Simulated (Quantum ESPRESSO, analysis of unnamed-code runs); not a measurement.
Entries from a set of simulations; values are calculated unless marked as measured.

Vibrations at H_i in SiC (F-43m) from displaced atoms (Quantum ESPRESSO). The cell holds 55 atoms: 27 Si, 27 C and 1 H. Cell: a = 9.288 Å, b = 9.288 Å, c = 9.288 Å, α = 60.0°, β = 60.0°, γ = 60.0°. It derives from SiC. Nearest the centre at fractional (0.465, 0.465, 0.271): H55 at 0.11 Å, C28 at 0.99 Å, Si45 at 1.95 Å, Si33 at 1.95 Å, Si27 at 1.96 Å, C32 at 2.29 Å, C44 at 2.29 Å, C26 at 2.30 Å. The cell carries charge +1. The calculation used Quantum ESPRESSO plane-wave DFT, PBE, GBRV 1.5 PBE potentials; relaxation of all atoms of a defect supercell at fixed charge in a uniform background (and 2 further levels or steps) in Quantum ESPRESSO 7.5 and analysis of the unnamed code runs 0.2.0, with cutoff 612.256 eV, 116 bands, valence H: 1.0, C: 4.0, Si: 4.0 e, potential kinds H: us, C: us, Si: us in one of its runs. The atoms displaced is 5. The highest modes are 3020, 775, 746, 593 cm⁻¹. The highest mode lies on are H55, share 0.93. It took 31 runs, 12 min in all on 4 MPI ranks of Arm Neoverse V1, shared host (the runs of this entry). The highest mode lies at 3020 cm⁻¹, with a share of 0.93 on H55. In the relaxed cell the nearest neighbours of H55 are C28 at 1.10 Å, Si33 at 1.96 Å and Si27 at 1.98 Å. The cell carries charge +1 in a uniform background. The program's warnings: negative rho. Limits: harmonic modes at zero temperature, one cell at the zone centre, and PBE's own bond lengths, which move frequencies by a few per cent; hydrogen in a bridge or a short hydrogen bond is strongly anharmonic, and modes on the outer displaced atoms depend on the cut.

[Hosts, paths, dates, database ids (printed as entryN), source tags and the programs' standing remarks are cut or masked in the printed files.]
